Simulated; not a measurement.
```cif
data_bihse
_symmetry_space_group_name_H-M 'P-6m2'
_symmetry_Int_Tables_number 187
_cell_length_a 3.9056
_cell_length_b 3.9056
_cell_length_c 4.0545
_cell_angle_alpha 90.000
_cell_angle_beta 90.000
_cell_angle_gamma 120.000
_cell_volume 53.56
loop_
_atom_site_label
_atom_site_type_symbol
_atom_site_symmetry_multiplicity
_atom_site_Wyckoff_symbol
_atom_site_fract_x
_atom_site_fract_y
_atom_site_fract_z
_atom_site_occupancy
Bi1 Bi 1 a 0.00000 0.00000 0.00000 1
H1 H 1 c 0.33333 0.66667 0.00000 1
Se1 Se 1 f 0.66667 0.33333 0.50000 1
_calc_subject 'BiHSe (built on the sites of a database entry of YHSe): the cell at rest'
_calc_method 'DFT LDA, scalar-relativistic, plane waves, PAW'
_calc_program 'unnamed code'
_calc_settings_of_one_run 'cutoff 420 eV, 12×12×10 k-mesh, Methfessel-Paxton occupations, smearing width 0.15 eV'
_calc_cost '4 runs, 36 s in all on 4 threads of Arm Neoverse V2, shared host (the runs of this entry)'
_calc_notes 'The structure was built from a prototype and need not be the compound’s stable phase. Spin-orbit coupling is left out, which can matter for the heavy elements here. The starting cell was built on a prototype and not taken from a measurement, so the phase need not exist.'
_calc_space_group_after_relaxation_within_0p01_a 'P-6m2'
_calc_lattice_constant_a '3.906 Å'
_calc_lattice_constant_b '3.906 Å'
_calc_lattice_constant_c '4.054 Å'
_calc_volume_per_atom '17.9 Å³'
```

[Logs are printed without paths, hosts, clocks, repeated set-up lines and the standing remarks that a program may print on its own settings, such as how far it seeks lower states.]

[Hosts, paths, dates, database ids (printed as entryN), source tags and the programs' standing remarks are cut or masked in the printed files.]
